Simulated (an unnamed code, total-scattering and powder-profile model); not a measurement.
# SrCr₂H₂: G(r) from the structure

Space group P-3m1 (no. 164), a = 3.7378 Å, c = 5.4374 Å.

| site | atom | x | y | z |
| --- | --- | --- | --- | --- |
| 1a | Sr | 0 | 0 | 0 |
| 2d | Cr | 2/3 | 1/3 | 0.5266 |
| 2d | H | 2/3 | 1/3 | 0.8262 |

The structure is made up (other elements in a known structure type) and was relaxed with DFT (PBEsol) in that symmetry; it need not be stable.

Simulated PDF in the usual small-box form: Gaussian pair peaks weighted by bi bj/⟨b⟩² (atomic numbers for X-rays), the baseline −4πρ₀r, resolution damping and a Fourier cut at Qmax. Settings: X-ray weights (bi = Z), Uiso Sr 0.0077, Cr 0.0098, H 0.0178 Å², Qmax 30 Å⁻¹, Qdamp 0.045 Å⁻¹, Qbroad 0.02 Å⁻¹, δ₂ 1 Å², r up to 10.0 Å.

Q: Where are the maxima of G(r), and which pairs make the first ones?

| maximum (Å) | G (Å⁻²) | heaviest pairs near it |
| --- | --- | --- |
| 2.18 | 1.4 | Cr–Cr 2.177 Å, 3 per Cr on average |
| 3.67 | 9.0 | Sr–Cr 3.585 Å, 6 per Sr on average; Sr–Sr 3.738 Å, 6 per Sr on average; Cr–Cr 3.738 Å, 6 per Cr on average |

Weights bi bj/⟨b⟩² an atom pair: Sr–Sr 4.66, Sr–Cr 2.94, Sr–H 0.12, Cr–Cr 1.86, Cr–H 0.08, H–H 0.00.

Further pairs under 3.3 Å, not among the heaviest above: Cr–H 1.629 Å, 1 per Cr; Sr–H 2.356 Å, 6 per Sr; H–H 2.869 Å, 3 per H; Cr–H 2.887 Å, 3 per Cr.

Maxima of clear prominence from the shortest distance on, r in Å (G in Å⁻²): 2.18 (1.4), 3.67 (9.0), 5.10 (2.4), 6.45 (11.7), 7.52 (-1.7), 8.32 (7.7), 9.22 (4.2), 9.85 (9.5).

The run (unnamed code, cell relaxation, PBEsol, spin-polarised, SrCr2H2, 5 atoms, k-mesh 7×7×6, cutoff 420 eV) took 48 s on 4 threads of Intel Xeon Platinum 8375C at 2.90GHz (Ice Lake), shared host.

[A formula made up here can match a known compound.]
